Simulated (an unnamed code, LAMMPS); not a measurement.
# Glassy 47SiO2-23SrO-30Li2O (mol %) (119 atoms) in motion, part 2 of 3

Wanted: a short trajectory of glassy 47SiO2-23SrO-30Li2O (mol %) (119 atoms) with its pair distributions.

unnamed code; Kohn-Sham DFT, r2SCAN, PAW (set soft_2), plane waves.

The cell: 20 Si, 10 Sr, 26 Li and 63 O. The quench rate of 25 K/ps is many orders above laboratory rates. The starting topology of bonds comes from the classical model. Sampling is at Γ alone, for a cell whose shortest periodic width is 11 Å.

So far. Step 3 (Dynamics started at 300 K): Over the second half of 85 fs the temperature averages 524 K with swings of 40 K r.m.s. The conserved energy stays within 0.18 meV/atom, peak to peak. From first frame to last Li has the largest mean square displacement, 0.25 Å² at the end; the farthest move is 1.27 Å. The mean temperature of 524 K lies well off the 300 K of the input: without a thermostat, the energy that the start releases heats the cell.

## Step 4: Distances and neighbours late in the run

The g(r) is a mean over the second half; what follows it is taken at the last frame.

Density 2.91 g/cm³, 12.58 Å³ an atom.

Mean of 16 frames. g(r), total and by pair (bins of 0.2 Å):

| r (Å) | total | O-O | O-Li | O-Si | O-Sr | Li-Li | Li-Si |
| --- | --- | --- | --- | --- | --- | --- | --- |
| 1.50 | 0.60 | 0.00 | 0.00 | 3.40 | 0.00 | 0.00 | 0.00 |
| 1.70 | 2.06 | 0.00 | 0.73 | 10.63 | 0.00 | 0.00 | 0.00 |
| 1.90 | 0.96 | 0.00 | 4.11 | 0.04 | 0.00 | 0.00 | 0.00 |
| 2.10 | 0.54 | 0.00 | 2.34 | 0.00 | 0.00 | 0.05 | 0.00 |
| 2.30 | 0.33 | 0.03 | 0.90 | 0.00 | 0.61 | 1.17 | 0.08 |
| 2.50 | 0.95 | 1.31 | 0.52 | 0.00 | 3.48 | 1.99 | 0.84 |
| 2.70 | 1.50 | 3.40 | 0.37 | 0.00 | 2.90 | 1.39 | 1.80 |
| 2.90 | 0.88 | 1.09 | 0.53 | 0.11 | 0.99 | 2.13 | 2.25 |
| 3.10 | 0.93 | 0.82 | 0.67 | 0.13 | 0.86 | 2.08 | 2.26 |
| 3.30 | 1.06 | 1.14 | 0.84 | 0.64 | 0.54 | 1.25 | 1.75 |
| 3.50 | 1.04 | 1.23 | 0.84 | 0.68 | 0.89 | 0.50 | 1.27 |
| 3.70 | 1.09 | 0.98 | 1.13 | 1.26 | 0.84 | 0.80 | 1.12 |
| 3.90 | 1.01 | 0.65 | 1.30 | 1.65 | 0.66 | 0.91 | 0.74 |
| 4.10 | 1.06 | 0.65 | 1.29 | 1.81 | 0.81 | 0.65 | 0.97 |
| 4.30 | 1.07 | 0.69 | 1.40 | 1.74 | 0.92 | 0.64 | 0.43 |
| 4.50 | 0.97 | 0.75 | 1.25 | 1.07 | 1.06 | 0.81 | 0.46 |
| 4.70 | 0.91 | 0.89 | 0.96 | 0.91 | 1.16 | 0.59 | 0.65 |
| 4.90 | 0.95 | 1.24 | 0.71 | 0.83 | 1.52 | 0.95 | 0.86 |
| 5.10 | 0.96 | 1.29 | 0.84 | 0.52 | 1.21 | 0.99 | 1.01 |
| 5.30 | 0.97 | 1.25 | 0.93 | 0.61 | 0.82 | 0.85 | 1.14 |
| 5.50 | 1.02 | 1.19 | 0.78 | 0.88 | 0.82 | 1.37 | 1.36 |

Bonds by pair of elements; cutoffs follow the first minimum of g(r), held within bounds set by covalent radii, and pairs that aren't listed don't count as bonded:

| pair A-B | cutoff (Å) | bonds | mean length (Å) | spread (Å) | shortest (Å) | B about A | A about B |
| --- | --- | --- | --- | --- | --- | --- | --- |
| O-Li | 2.48 | 90 | 2.01 | 0.181 | 1.65 | 1.43 | 3.46 |
| O-Si | 2.12 | 80 | 1.66 | 0.047 | 1.55 | 1.27 | 4 |
| O-Sr | 3.27 | 69 | 2.71 | 0.265 | 2.25 | 1.09 | 6.9 |

How many atoms have how many bonded neighbours:

| element | mean | 2 | 3 | 4 | 5 | 6 | 7 | 8 | 9 |
| --- | --- | --- | --- | --- | --- | --- | --- | --- | --- |
| Li | 3.46 | 0 | 15 | 10 | 1 | 0 | 0 | 0 | 0 |
| O | 3.79 | 6 | 14 | 32 | 9 | 2 | 0 | 0 | 0 |
| Si | 4 | 0 | 0 | 20 | 0 | 0 | 0 | 0 | 0 |
| Sr | 6.9 | 0 | 0 | 0 | 0 | 5 | 2 | 2 | 1 |

Bond angles, per cent of each kind in bins of 5°:

| angle (°) | O-Si-O | O-Li-O | Li-O-Si | Li-O-Sr |
| --- | --- | --- | --- | --- |
| 65–70 | 0.0 | 0.9 | 0.0 | 4.6 |
| 70–75 | 0.0 | 6.1 | 0.0 | 4.6 |
| 75–80 | 0.0 | 1.7 | 5.4 | 10.3 |
| 80–85 | 0.0 | 1.7 | 3.2 | 13.8 |
| 85–90 | 0.8 | 5.2 | 3.2 | 8.1 |
| 90–95 | 0.8 | 11.3 | 7.5 | 3.5 |
| 95–100 | 9.2 | 8.7 | 8.6 | 10.3 |
| 100–105 | 15.8 | 7.8 | 10.8 | 11.5 |
| 105–110 | 22.5 | 12.2 | 3.2 | 3.5 |
| 110–115 | 29.2 | 11.3 | 6.5 | 3.5 |
| 115–120 | 19.2 | 5.2 | 8.6 | 4.6 |
| 120–125 | 2.5 | 7.0 | 6.5 | 3.5 |
| 125–130 | 0.0 | 4.3 | 9.7 | 3.5 |
| 130–135 | 0.0 | 2.6 | 6.5 | 1.1 |
| 135–140 | 0.0 | 1.7 | 6.5 | 0.0 |
| 140–145 | 0.0 | 3.5 | 2.1 | 2.3 |
| 145–150 | 0.0 | 3.5 | 3.2 | 1.1 |
| 150–155 | 0.0 | 0.9 | 2.1 | 5.8 |
| 155–160 | 0.0 | 1.7 | 2.1 | 3.5 |
| 160–165 | 0.0 | 2.6 | 2.1 | 0.0 |
| 165–170 | 0.0 | 0.0 | 2.1 | 1.1 |

Bond angles (no mean is given where the spread exceeds 20°):

| angle | count | mean (°) | spread (°) |
| --- | --- | --- | --- |
| O-Si-O | 120 | 109 | 6.8 |
| O-Li-O | 115 | - | - |
| Li-O-Si | 93 | - | - |
| Li-O-Sr | 87 | - | - |

Oxygen atoms by the number of network formers (Si, P, Ge, B, Al, As, Ga) bound to them:

| network formers bound to O | O atoms | per cent |
| --- | --- | --- |
| 0 | 2 | 3.2 |
| 1 | 42 | 66.7 |
| 2 | 19 | 30.2 |

Network units: each former by its oxygen neighbours and how many of them bridge to another former:

| former | O neighbours | bridging O | atoms |
| --- | --- | --- | --- |
| Si | 4 | 1 | 7 |
| Si | 4 | 2 | 8 |
| Si | 4 | 3 | 5 |

Bond length by coordination (bonds to H left out):

| element | coordination | atoms | mean bond length (Å) |
| --- | --- | --- | --- |
| Li | 3 | 15 | 1.97 |
| Li | 4 | 10 | 2.03 |
| Li | 5 | 1 | 2.27 |
| O | 2 | 6 | 1.66 |
| O | 3 | 14 | 2.03 |
| O | 4 | 32 | 2.09 |
| O | 5 | 9 | 2.22 |
| O | 6 | 2 | 2.38 |
| Sr | 6 | 5 | 2.65 |
| Sr | 7 | 2 | 2.72 |
| Sr | 8 | 2 | 2.77 |
| Sr | 9 | 1 | 2.78 |

Rings of the network by King's shortest-path rule, up to 12 atoms, one path for each pair of neighbours; H, halogens, alkali and alkaline-earth atoms are left out, and the last column divides by all other atoms, bonded or not:

| ring size (atoms) | rings | per network atom |
| --- | --- | --- |
| 12 | 1 | 0.012 |

First main peaks of g(r), for some of the pairs, lie near 2.7 Å (O-O), 1.9 Å (O-Li), 1.6 Å (O-Si) and 2.5 Å (O-Sr). Counting bonds as in the table, 58 % of Li atoms have 3, 51 % of O atoms have 4, all Si atoms have 4 and 50 % of Sr atoms have 6 bonded neighbours. The O-Si-O angle averages 109° with a spread of 7°. 30 % of the oxygens bridge two formers (Si) and 67 % are non-bridging; 3 % join none. The commonest Si unit has 4 oxygens, 2 of them shared with other formers (8 of 20 atoms). All rings counted have 12 atoms.

## Step 5: Single point at the last frame

The last frame is solved again with fuller output, to read the electronic structure of a thermally displaced geometry.

Input file input.yaml:

```yaml
crystal:
  lattice:
    - [11.43824, 0.0, 0.0]
    - [0.0, 11.43824, 0.0]
    - [0.0, 0.0, 11.43824]
  atoms:
    - { symbol: Si, position: [0.63849, 0.81398, 0.8335] }
    - { symbol: Si, position: [0.79553, 0.38093, 0.55416] }
    - { symbol: Si, position: [0.87532, 0.24651, 0.79659] }
    - { symbol: Si, position: [0.15262, 0.73909, 0.41139] }
    - { symbol: Si, position: [0.43269, 0.13059, 0.557] }
    - { symbol: Si, position: [0.9134, 0.90199, 0.09391] }
    - { symbol: Si, position: [0.58787, 0.09493, 0.32648] }
    - { symbol: Si, position: [0.46326, 0.49175, 0.88431] }
    - { symbol: Si, position: [0.05475, 0.18759, 0.24088] }
    - { symbol: Si, position: [0.32662, 0.26048, 0.92182] }
    - { symbol: Si, position: [0.23177, 0.38656, 0.2986] }
    - { symbol: Si, position: [0.75649, 0.53981, 0.22737] }
    - { symbol: Si, position: [0.91126, 0.62986, 0.04914] }
    - { symbol: Si, position: [0.1022, 0.85628, 0.75495] }
    - { symbol: Si, position: [0.42893, 0.70065, 0.36728] }
    - { symbol: Si, position: [0.99216, 0.07096, 0.62426] }
    - { symbol: Si, position: [0.32687, 0.38948, 0.56996] }
    - { symbol: Si, position: [0.13863, 0.63303, 0.17551] }
    - { symbol: Si, position: [0.74846, 0.02964, 0.91896] }
    - { symbol: Si, position: [0.86217, 0.7162, 0.68509] }
    - { symbol: Sr, position: [0.37047, 0.97752, 0.77714] }
    - { symbol: Sr, position: [0.90173, 0.85066, 0.4035] }
    - { symbol: Sr, position: [0.59692, 0.28649, 0.76926] }
    - { symbol: Sr, position: [0.53459, 0.39121, 0.39689] }
    - { symbol: Sr, position: [0.37674, 0.66554, 0.64107] }
    - { symbol: Sr, position: [0.63741, 0.8338, 0.19242] }
    - { symbol: Sr, position: [0.83739, 0.29105, 0.08111] }
    - { symbol: Sr, position: [0.64612, 0.92062, 0.59304] }
    - { symbol: Sr, position: [0.39955, 0.74062, 0.00378] }
    - { symbol: Sr, position: [0.14152, 0.06189, 0.00158] }
    - { symbol: Li, position: [0.67846, 0.50587, 0.96149] }
    - { symbol: Li, position: [0.23175, 0.90809, 0.54643] }
    - { symbol: Li, position: [0.12167, 0.67151, 0.91266] }
    - { symbol: Li, position: [0.80083, 0.06358, 0.24373] }
    - { symbol: Li, position: [0.23294, 0.4493, 0.82585] }
    - { symbol: Li, position: [0.19511, 0.10608, 0.42547] }
    - { symbol: Li, position: [0.65292, 0.65172, 0.48408] }
    - { symbol: Li, position: [0.57401, 0.38602, 0.08537] }
    - { symbol: Li, position: [0.71312, 0.53979, 0.71381] }
    - { symbol: Li, position: [0.10722, 0.93887, 0.26523] }
    - { symbol: Li, position: [0.1955, 0.19838, 0.67348] }
    - { symbol: Li, position: [0.78503, 0.30339, 0.34072] }
    - { symbol: Li, position: [0.0203, 0.26643, 0.4911] }
    - { symbol: Li, position: [0.46493, 0.02487, 0.06328] }
    - { symbol: Li, position: [0.17872, 0.84093, 0.04189] }
    - { symbol: Li, position: [0.79937, 0.11626, 0.44719] }
    - { symbol: Li, position: [0.39751, 0.20157, 0.18289] }
    - { symbol: Li, position: [0.98892, 0.44964, 0.33317] }
    - { symbol: Li, position: [0.88145, 0.59485, 0.50323] }
    - { symbol: Li, position: [0.37704, 0.92637, 0.20312] }
    - { symbol: Li, position: [0.05851, 0.36903, 0.98797] }
    - { symbol: Li, position: [0.48324, 0.5584, 0.18689] }
    - { symbol: Li, position: [0.068, 0.51507, 0.5744] }
    - { symbol: Li, position: [0.59021, 0.20453, 0.01334] }
    - { symbol: Li, position: [0.91116, 0.47004, 0.81303] }
    - { symbol: Li, position: [0.30855, 0.42663, 0.08859] }
    - { symbol: O, position: [0.09896, 0.14038, 0.54947] }
    - { symbol: O, position: [0.73456, 0.27666, 0.48944] }
    - { symbol: O, position: [0.40995, 0.20389, 0.02655] }
    - { symbol: O, position: [0.10996, 0.87182, 0.43733] }
    - { symbol: O, position: [0.18339, 0.51265, 0.24766] }
    - { symbol: O, position: [0.42891, 0.76558, 0.23889] }
    - { symbol: O, position: [0.80208, 0.76352, 0.56423] }
    - { symbol: O, position: [0.13046, 0.83946, 0.90022] }
    - { symbol: O, position: [0.71432, 0.49667, 0.553] }
    - { symbol: O, position: [0.59541, 0.49975, 0.81848] }
    - { symbol: O, position: [0.79645, 0.33402, 0.70354] }
    - { symbol: O, position: [0.06621, 0.99081, 0.72445] }
    - { symbol: O, position: [0.21557, 0.8233, 0.67939] }
    - { symbol: O, position: [0.67917, 0.00224, 0.38548] }
    - { symbol: O, position: [0.86933, 0.99043, 0.9874] }
    - { symbol: O, position: [0.67172, 0.19188, 0.26352] }
    - { symbol: O, position: [0.62475, 0.48784, 0.20811] }
    - { symbol: O, position: [0.3629, 0.25475, 0.58538] }
    - { symbol: O, position: [0.82544, 0.92176, 0.20858] }
    - { symbol: O, position: [0.63029, 0.06002, 0.99212] }
    - { symbol: O, position: [0.10729, 0.30726, 0.31741] }
    - { symbol: O, position: [0.51616, 0.81732, 0.75745] }
    [... 35 atom lines left out ...]
    - { symbol: O, position: [0.29507, 0.73623, 0.4336] }
    - { symbol: O, position: [0.15981, 0.74279, 0.26353] }
    - { symbol: O, position: [0.886, 0.77496, 0.02748] }
    - { symbol: O, position: [0.71719, 0.93651, 0.81167] }
    - { symbol: O, position: [0.48321, 0.04702, 0.23754] }
    - { symbol: O, position: [0.97182, 0.17177, 0.72461] }
kpoints:
  mp_grid: { grid: [1, 1, 1] }
hamiltonian:
  xc: r2scan
scf:
  occupations: { method: gaussian, width: 0.025 }
output:
  forces: true
  stress: true
  populations: true
  dos:
    method: { smearing: { sigma: 0.1 } }
    de: 0.1
    projected: { site_lists: { Li: [Li], O: [O], Si: [Si], Sr: [Sr] } }
  eigenvalues: true
  write_density: true
  write_potential: true
  volumetric_format: npy
```

On the command line:

```bash
$ dft run input.yaml --threads 4 --pin off --max-ram 8192MiB --backend cpu --events-out ev --progress --plain --runs-dir out
```

Numbers of over 12 decimals in the logs are rounded to 6 here.

Output:

```text
[...]
Crystal: 119 atoms, lattice volume = 1496.503 Å³
Basis set: ecut = 500 eV, 37993 PW (Γ), exchange–correlation on 360×360×360 points (64 copies of the dense FFT grid, shifted against one another)
Bands: 437, of which v1, the nominal top of the filled ones, is band 318 counted from 1 (317 counted from 0)
Symmetry: 1 space group operations
[...]
k-points: 1
[...]
SCF iter   1: F=—  HF=-89642.435882 eV  |F-HF|=—  |Δ(HF+E_count)|=         —  Δρ=7.52e-3  dr2=9.92e-1  dr2_τ=6.24e0  ethr=1.77e-3  ⟨swp⟩=8.0  Hψ=2398  notcnv=0  defer=41
[...]
SCF iter  10: F=-89645.559727 eV  HF=-89645.559727 eV  |F-HF|=5.36e-9  |Δ(HF+E_count)|=   1.20e-8  Δρ=1.24e-6  dr2=2.29e-8  dr2_τ=2.53e-9  ethr=1.57e-11  ⟨swp⟩=20.0  Hψ=3984  notcnv=0
SCF 1 converged in 10 iterations: F = -89645.559727 eV  dr2 = 2.29e-8
[...]
SCF converged after 10 iterations
Free energy (F): -89645.559727 eV
[...]
Internal energy: -89645.559727 eV  (E = F + TS)
E sigma→0 (E₀):  -89645.559727 eV
Fermi energy:    6.293333 eV
[...]
--- Forces (eV/Å), atoms counted from 1 ---
  atom   1  Si     0.48485591    -1.82445399     0.80193082
  atom   2  Si     1.02005960     0.79764486     2.03668272
  atom   3  Si     0.17405506     0.51845774    -0.62727582
  atom   4  Si     0.76039210    -0.78844725    -0.61973611
  atom   5  Si    -1.01165719    -0.98359245    -1.28343206
  atom   6  Si    -0.90537970    -2.34906404    -0.43138450
  atom   7  Si    -1.37335441     1.13778756    -0.21728662
  atom   8  Si     0.07565751     0.20825971    -1.34956569
  atom   9  Si     0.99308461     0.98434836     0.63382734
  atom  10  Si     1.46478146    -0.30257706    -0.24091807
  atom  11  Si     1.24471293    -1.40834194     1.17460517
  atom  12  Si    -1.11734261     0.47574952    -1.28599587
  atom  13  Si     0.73687402     1.45608860     0.05373724
  atom  14  Si    -1.23460898    -0.34245773     1.89029616
[...]
atom 118  O      1.47919995    -0.25255908     0.23483198
  atom 119  O     -1.24529111     1.75424175     0.33211816
  max |Σ_I F_I| component: 2.07e-4 eV/Å
--- Stress (GPa, compression-positive) ---
       -5.550943      -0.160607      -0.844533
       -0.160613      -2.210018       0.703473
       -0.844521       0.703482      -3.712200
  P = ⅓ Tr σ = -3.8244 GPa (-38.244 kbar)
--- Band table (eV) ---
[...]
--- Löwdin populations: 119 sites ---
  site symbol       q [e]
     0     Si      2.3613
     1     Si      2.4082
     2     Si      2.3052
[...]
118      O      6.8375
  spilling = 0.012869 (of n_electrons = 636.000000)
```

Run time: 81 s. Hardware: 4 threads of Arm Neoverse V1, shared host; peak memory 4.5 GiB; 5.3 min of CPU time.

The run gave:

* free energy: -89645.5597 eV
* free energy per atom: -753.3240 eV/atom
* SCF cycles: 10
* pressure: -3.824 GPa
* r.m.s. force component: 0.9073 eV/Å
* longest force: 3.998 eV/Å
* Fermi energy: 6.293 eV
* gap (highest filled to lowest empty level): 3.765 eV
* spilling of the projection: 0.01287

Neighbours are counted within 2.48 Å (O-Li), 2.12 Å (O-Si), 3.27 Å (O-Sr), the cutoffs taken from the dynamics.

Length of the force by element and coordination:

| element | coordination | atoms | mean length of the force (eV/Å) | spread | least | most |
| --- | --- | --- | --- | --- | --- | --- |
| Li | all | 26 | 0.724 | 0.360 | 0.108 | 1.71 |
| Li | 3 | 15 | 0.608 | 0.334 | 0.108 | 1.51 |
| Li | 4 | 10 | 0.902 | 0.344 | 0.399 | 1.71 |
| Li | 5 | 1 | 0.694 | 0 | 0.694 | 0.694 |
| O | all | 63 | 1.50 | 0.876 | 0.230 | 4.00 |
| O | 2 | 6 | 1.38 | 0.629 | 0.664 | 2.18 |
| O | 3 | 14 | 1.46 | 0.640 | 0.263 | 2.59 |
| O | 4 | 32 | 1.67 | 1.03 | 0.230 | 4.00 |
| O | 5 | 9 | 1.23 | 0.545 | 0.431 | 2.18 |
| O | 6 | 2 | 0.539 | 0.0514 | 0.487 | 0.590 |
| Si | all | 20 | 1.94 | 0.62 | 0.832 | 3.52 |
| Sr | all | 10 | 0.666 | 0.251 | 0.407 | 1.35 |
| Sr | 6 | 5 | 0.565 | 0.144 | 0.407 | 0.798 |
| Sr | 7 | 2 | 0.611 | 0.0127 | 0.598 | 0.624 |
| Sr | 8 | 2 | 0.976 | 0.372 | 0.605 | 1.35 |
| Sr | 9 | 1 | 0.662 | 0 | 0.662 | 0.662 |

Löwdin charges by element and coordination (they lack the spilled electrons, 0.069 e an atom on average):

| element | coordination | atoms | mean charge (e) | spread | least | most |
| --- | --- | --- | --- | --- | --- | --- |
| Li | all | 26 | 0.769 | 0.0201 | 0.726 | 0.798 |
| Li | 3 | 15 | 0.775 | 0.0178 | 0.744 | 0.798 |
| Li | 4 | 10 | 0.760 | 0.0207 | 0.726 | 0.792 |
| Li | 5 | 1 | 0.772 | 0 | 0.772 | 0.772 |
| O | all | 63 | -0.995 | 0.108 | -1.35 | -0.823 |
| O | 2 | 6 | -0.834 | 0.01 | -0.852 | -0.823 |
| O | 3 | 14 | -0.947 | 0.0833 | -1.06 | -0.834 |
| O | 4 | 32 | -1.01 | 0.0704 | -1.09 | -0.858 |
| O | 5 | 9 | -1.08 | 0.0971 | -1.35 | -1.03 |
| O | 6 | 2 | -1.21 | 0.141 | -1.35 | -1.06 |
| Si | all | 20 | 1.64 | 0.0471 | 1.54 | 1.71 |
| Sr | all | 10 | 1.81 | 0.0163 | 1.79 | 1.84 |
| Sr | 6 | 5 | 1.81 | 0.0129 | 1.79 | 1.82 |
| Sr | 7 | 2 | 1.81 | 0.0162 | 1.80 | 1.83 |
| Sr | 8 | 2 | 1.82 | 0.0206 | 1.80 | 1.84 |
| Sr | 9 | 1 | 1.82 | 0 | 1.82 | 1.82 |

States in the cell by windows of 1 eV, zero at the Fermi level; the larger projections on atomic orbitals stand beside the total:

| from (eV) | to (eV) | total | O p | Si p |
| --- | --- | --- | --- | --- |
| -10 | -9 | 11.9 | 8.3 | 1.2 |
| -9 | -8 | 13.9 | 10.2 | 1.9 |
| -8 | -7 | 28.3 | 21.2 | 3.1 |
| -7 | -6 | 52.1 | 41.9 | 5.6 |
| -6 | -5 | 63.0 | 55.1 | 3.1 |
| -5 | -4 | 86.8 | 80.2 | 1.8 |
| -4 | -3 | 78.5 | 74.9 | 0.8 |
| -3 | -2 | 27.9 | 26.5 | 0.1 |
| -2 | -1 | 1.8 | 1.7 | 0.0 |
| -1 | 1 | 0.0 | 0.0 | 0.0 |
| 1 | 2 | 1.9 | 0.0 | 0.0 |
| 2 | 3 | 2.1 | 0.2 | 0.1 |
| 3 | 4 | 25.6 | 2.0 | 1.9 |
| 4 | 5 | 39.3 | 3.1 | 4.8 |

Between -26 and -10 eV lie 200 more states.

The stored curve holds about 564 of the 636 electrons; the rest, give or take the few that broadening carries across the Fermi level, lie in deeper levels below its range.

The levels nearest the highest filled one (over half full), pooled over k-points and spins:

| level less the highest filled one (eV) | occupation |
| --- | --- |
| -0.636 | 2 |
| -0.609 | 2 |
| -0.513 | 2 |
| -0.492 | 2 |
| -0.375 | 2 |
| 0 | 2 |
| 3.76 | 0 |
| 4.79 | 0 |
| 5.01 | 0 |
| 5.14 | 0 |
| 5.19 | 0 |
| 5.36 | 0 |

(Continued in part 3 of 3.)

[Logs are printed without paths, hosts, clocks, repeated set-up lines and the standing remarks that a program may print on its own settings, such as how far it seeks lower states.]

[Hosts, paths, dates, database ids (printed as entryN), source tags and the programs' standing remarks are cut or masked in the printed files.]
